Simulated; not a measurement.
# Electron–phonon scattering in HfC (Fm-3m)

Wanted: the electron–phonon coupling λ, α²F(ω) and the phonon-limited resistivity of HfC (Fm-3m), on meshes from cheap to dear.

Program: an electronic-structure code. Level of theory: DFT PBE, scalar-relativistic, plane waves, PAW; PAW set soft_1. Results are calculated unless marked as measured.

Most raw output is cut from this account.

## 1. The structure

The structure is cubic, space group Fm-3m (No. 225). Conventional cell: a = 4.650 Å, b = 4.650 Å, c = 4.650 Å, α = 90.00°, β = 90.00°, γ = 90.00°. Nearest to Hf lie 6 C at 2.33 Å. C has 6 Hf at 2.33 Å nearest. Farther neighbours are not listed.

## 2. Relaxation

The structure is brought to rest under this functional.

The input, input.yaml:

```yaml
crystal:
  lattice:
    - [0.0, 2.325, 2.325]
    - [2.325, 0.0, 2.325]
    - [2.325, 2.325, 0.0]
  atoms:
    - { symbol: Hf, position: [0.5, 0.5, 0.5] }
    - { symbol: C, position: [0.0, 0.0, 0.0] }
kpoints:
  mp_grid: { grid: [12, 12, 12] }
hamiltonian:
  xc: pbe
  pseudopotentials: { kind: paw, paw: { folder: soft_1 } }
scf:
  occupations: { method: gaussian, width: 0.1 }
output:
  forces: true
  stress: true
  eigenvalues: true
relax:
  adjacent_minimum: "off"
  f_tol: 0.005
  max_steps: 80
  cell: { stress_tol: 0.05 }
```

Command:

```
> dft run input.yaml --threads 16 --pin off --max-ram 92160MiB --backend cuda --events-out ev --progress --plain --runs-dir out --max-vram 78GiB
```

The job ended after 2.4 s (1 × NVIDIA GB200 with 16 threads of Arm Neoverse V2, shared host; peak memory 1 GiB).

Little changed from the start: no atom moved by 0.005 Å and no cell edge by 0.1 %.

This step gave:

| Property | Result |
| --- | --- |
| pressure | 7.16e-4 GPa |
| volume per atom | 12.58 Å³/atom |
| metallic on mesh | yes |
| gap on the k-mesh | 0 eV |

The largest force is now zero by symmetry and the largest stress component 7.2e-4 GPa, small enough for phonons.

## 3. Electron–phonon run: q 3×3×3, k 9×9×9, scattering 12×12×12

Phonons, couplings and the Boltzmann equation in one run.

The input, input.yaml:

```yaml
crystal:
  lattice:
    - [0.0, 2.3258159997, 2.3258159997]
    - [2.3258159997, 0.0, 2.3258159997]
    - [2.3258159997, 2.3258159997, 0.0]
  atoms:
    - { symbol: Hf, position: [0.5, 0.5, 0.5] }
    - { symbol: C, position: [0.0, 0.0, 0.0] }
kpoints:
  mp_grid: { grid: [9, 9, 9] }
hamiltonian:
  xc: pbe
  pseudopotentials: { kind: paw, paw: { folder: soft_1 } }
scf:
  occupations: { method: methfessel_paxton, width: 0.2 }
output:
  eigenvalues: true
phonons:
  method: dfpt
  qmesh: [3, 3, 3]
  temperatures: { t_max: 1000, t_step: 50 }
  qpath:
    path:
      - [[0.0, 0.0, 0.0], [0.5, 0.0, 0.5], [0.625, 0.25, 0.625]]
      - [[0.375, 0.375, 0.75], [0.0, 0.0, 0.0], [0.5, 0.5, 0.5], [0.5, 0.25, 0.75], [0.5, 0.0, 0.5]]
    npoints: 6
  electrical_resistivity:
    mesh: [12, 12, 12]
    temperatures: [20.0, 50.0, 80.0, 100.0, 150.0, 200.0, 273.0, 300.0, 400.0, 500.0, 600.0, 800.0]
  superconductivity: { mesh: [12, 12, 12] }
```

Run time: 10 s. Hardware: 1 × NVIDIA GB200 with 16 threads; peak memory 2.1 GiB; 56 s of CPU time.

This step gave:

```yaml
zero_point_energy: 0.1311 eV/cell
share_of_imaginary_modes_in_the_plain_interpolation_between_solved_wavevectors: 0
highest_frequency_solved_or_plainly_interpolated: 716.1 cm⁻¹
debye_temperature_second_moment: 758 K
resistivity_at_300_k: 15.41 μΩ cm
coupling_constant_lambda: 0.1694
density_of_states_at_the_fermi_level: 0.1187 states/eV a spin and cell
log_mean_phonon_energy_omega_log: 38.12 meV
transport_coupling_constant_lambda_tr: 0.1873, 0.1873, 0.1873 (xx, yy, zz)
drude_plasma_energy: 3.282, 3.282, 3.282 eV (xx, yy, zz)
resistivity_times_mean_free_path: 32.68, 32.68, 32.68 × 10⁻¹⁶ Ω m² (xx, yy, zz)
second_moment_phonon_energy_omega: 51.35 meV
coupling_lambda_by_branch: 0.0272, 0.0176, 0.017, 0.0459, 0.0348, 0.0269 (branches by rank of frequency)
```

Phonon-limited, linearised Boltzmann equation on a 12x12x12 mesh. Resistivity, along x against temperature:

```
temperature (K)  resistivity, along x (μΩ cm)
             20                       0.00610
             50                         0.302
             80                          1.09
            100                          1.76
            150                          4.08
            200                          7.36
            273                          13.2
            300                          15.4
            400                          23.7
            500                          31.8
            600                          39.5
            800                          54.1
```

By its own test the run is not converged in the mesh. λ = 0.169 and 15.4 μΩ cm at 300 K. The run's own test puts 46 % between its two finest meshes on the component of the resistivity at 300 K that moves most, so it is not converged. By the run's own test λ moves by 97 % between its two finest scattering meshes.

## 4. Coupling and resistivity: q 3×3×3, k 12×12×12, scattering 16×16×16

The next rung changes the k mesh of the density and its response; the scattering mesh, which samples the Fermi surface.

input.yaml, as its differences from that of step 3:

```diff
@@ -9,3 +9,3 @@
 kpoints:
-  mp_grid: { grid: [9, 9, 9] }
+  mp_grid: { grid: [12, 12, 12] }
 hamiltonian:
@@ -27,4 +27,4 @@
   electrical_resistivity:
-    mesh: [12, 12, 12]
+    mesh: [16, 16, 16]
     temperatures: [20.0, 50.0, 80.0, 100.0, 150.0, 200.0, 273.0, 300.0, 400.0, 500.0, 600.0, 800.0]
-  superconductivity: { mesh: [12, 12, 12] }
+  superconductivity: { mesh: [16, 16, 16] }
```

Wall time 13 s (1 × NVIDIA GB200 with 16 threads); peak memory 2.1 GiB.

This step gave:

```
zero-point energy                                 : 0.1309 eV/cell
highest frequency, solved or plainly interpolated : 716 cm⁻¹
Debye temperature (second moment)                 : 756 K
resistivity at 300 K                              : 15.36 μΩ cm
coupling constant λ                               : 0.193
density of states at the Fermi level              : 0.1418 states/eV a spin and cell
log mean phonon energy ħω_log                     : 37.49 meV
transport coupling constant λ_tr                  : 0.2187, 0.2187, 0.2187 (xx, yy, zz)
Drude plasma energy                               : 3.447, 3.447, 3.447 eV (xx, yy, zz)
resistivity times mean free path                  : 28.83, 28.83, 28.83 × 10⁻¹⁶ Ω m² (xx, yy, zz)
second-moment phonon energy ħω₂                   : 50.92 meV
coupling λ by branch                              : 0.0313, 0.0213, 0.0186, 0.0504, 0.041, 0.0304 (branches by rank of frequency)
```

By its own test the run is not converged in the mesh. λ = 0.193 and 15.4 μΩ cm at 300 K, against 0.169 and 15.4 in the run with q 3×3×3, k 9×9×9, scattering 12×12×12 (+13.9 % and -0.3 %).

## 5. Resistivity: q 4×4×4, k 12×12×12, scattering 20×20×20

The next rung changes the q mesh, which sets the reach of the force constants and couplings; the scattering mesh, which samples the Fermi surface.

input.yaml, as its differences from that of step 4:

```diff
@@ -19,3 +19,3 @@
   method: dfpt
-  qmesh: [3, 3, 3]
+  qmesh: [4, 4, 4]
   temperatures: { t_max: 1000, t_step: 50 }
@@ -27,4 +27,4 @@
   electrical_resistivity:
-    mesh: [16, 16, 16]
+    mesh: [20, 20, 20]
     temperatures: [20.0, 50.0, 80.0, 100.0, 150.0, 200.0, 273.0, 300.0, 400.0, 500.0, 600.0, 800.0]
-  superconductivity: { mesh: [16, 16, 16] }
+  superconductivity: { mesh: [20, 20, 20] }
```

Run time: 20 s. Hardware: 1 × NVIDIA GB200 with 16 threads; peak memory 2.6 GiB; 2.3 min of CPU time.

Numbers from this step:

| Property | Result |
| --- | --- |
| zero-point energy | 0.1318 eV/cell |
| highest frequency, solved or plainly interpolated | 682.6 cm⁻¹ |
| Debye temperature (second moment) | 761 K |
| resistivity at 300 K | 14.54 μΩ cm |
| coupling constant λ | 0.1823 |
| density of states at the Fermi level | 0.1373 states/eV a spin and cell |
| log mean phonon energy ħω_log | 37.32 meV |
| transport coupling constant λ_tr | 0.2073, 0.2073, 0.2073 (xx, yy, zz) |
| Drude plasma energy | 3.465, 3.465, 3.465 eV (xx, yy, zz) |
| resistivity times mean free path | 29.04, 29.04, 29.04 × 10⁻¹⁶ Ω m² (xx, yy, zz) |
| second-moment phonon energy ħω₂ | 50.80 meV |
| coupling λ by branch | 0.0295, 0.0206, 0.0172, 0.0468, 0.0403, 0.0277 (branches by rank of frequency) |

Phonon-limited, linearised Boltzmann equation on a 20x20x20 mesh. The resistivity, along x by temperature:

```
temperature (K)  resistivity, along x (μΩ cm)
             20                       0.00798
             50                         0.318
             80                          1.10
            100                          1.76
            150                          3.97
            200                          7.06
            273                          12.4
            300                          14.5
            400                          22.2
            500                          29.5
            600                          36.5
            800                          49.6
```

By its own test the run is not converged in the mesh. λ = 0.182 and 14.5 μΩ cm at 300 K, against 0.193 and 15.4 in the run with q 3×3×3, k 12×12×12, scattering 16×16×16 (-5.5 % and -5.3 %). The run's own test puts 9 % between its two finest meshes on the component of the resistivity at 300 K that moves most, more than that change.

## 6. Electron–phonon run: q 4×4×4, k 20×20×20, scattering 28×28×28

input.yaml, as its differences from that of step 5:

```diff
@@ -9,3 +9,3 @@
 kpoints:
-  mp_grid: { grid: [12, 12, 12] }
+  mp_grid: { grid: [20, 20, 20] }
 hamiltonian:
@@ -27,4 +27,4 @@
   electrical_resistivity:
-    mesh: [20, 20, 20]
+    mesh: [28, 28, 28]
     temperatures: [20.0, 50.0, 80.0, 100.0, 150.0, 200.0, 273.0, 300.0, 400.0, 500.0, 600.0, 800.0]
-  superconductivity: { mesh: [20, 20, 20] }
+  superconductivity: { mesh: [28, 28, 28] }
```

Wall time 32 s (1 × NVIDIA GB200 with 16 threads); peak memory 2.8 GiB.

Numbers from this step:

```
zero-point energy                    : 0.1319 eV/cell
resistivity at 300 K                 : 14.03 μΩ cm
coupling constant λ                  : 0.1804
density of states at the Fermi level : 0.133 states/eV a spin and cell
log mean phonon energy ħω_log        : 37.36 meV
transport coupling constant λ_tr     : 0.2037, 0.2037, 0.2037 (xx, yy, zz)
Drude plasma energy                  : 3.542, 3.542, 3.542 eV (xx, yy, zz)
resistivity times mean free path     : 27.94, 27.94, 27.94 × 10⁻¹⁶ Ω m² (xx, yy, zz)
second-moment phonon energy ħω₂      : 50.83 meV
coupling λ by branch                 : 0.0288, 0.02, 0.0175, 0.0466, 0.0389, 0.0286 (branches by rank of frequency)
```

By its own test the run is not converged in the mesh. λ = 0.180 and 14.0 μΩ cm at 300 K, against 0.182 and 14.5 in the run with q 4×4×4, k 12×12×12, scattering 20×20×20 (-1.0 % and -3.5 %). The run's own test puts 11 % between its two finest meshes on the component of the resistivity at 300 K that moves most, more than that change.

## 7. The ladder

Times are for 1 × NVIDIA GB200 with 16 threads of Arm Neoverse V2, shared host. Results by setting:

```
no.                                       run  resistivity at 300 K (μΩ cm)  coupling constant λ  log mean phonon energy ħω_log (meV)  time  memory (GiB)
  1     q 3×3×3, k 9×9×9, scattering 12×12×12                         15.41               0.1694                                38.12  10 s           2.1
  2  q 3×3×3, k 12×12×12, scattering 16×16×16                         15.36                0.193                                37.49  13 s           2.1
  3  q 4×4×4, k 12×12×12, scattering 20×20×20                         14.54               0.1823                                37.32  20 s           2.6
  4  q 4×4×4, k 20×20×20, scattering 28×28×28                         14.03               0.1804                                37.36  32 s           2.8
```

(Part 1 of 2 ends here.)

[Logs are printed without paths, hosts, clocks, repeated set-up lines and the standing remarks that a program may print on its own settings, such as how far it seeks lower states.]

[Hosts, paths, dates, database ids (printed as entryN), source tags and the programs' standing remarks are cut or masked in the printed files.]
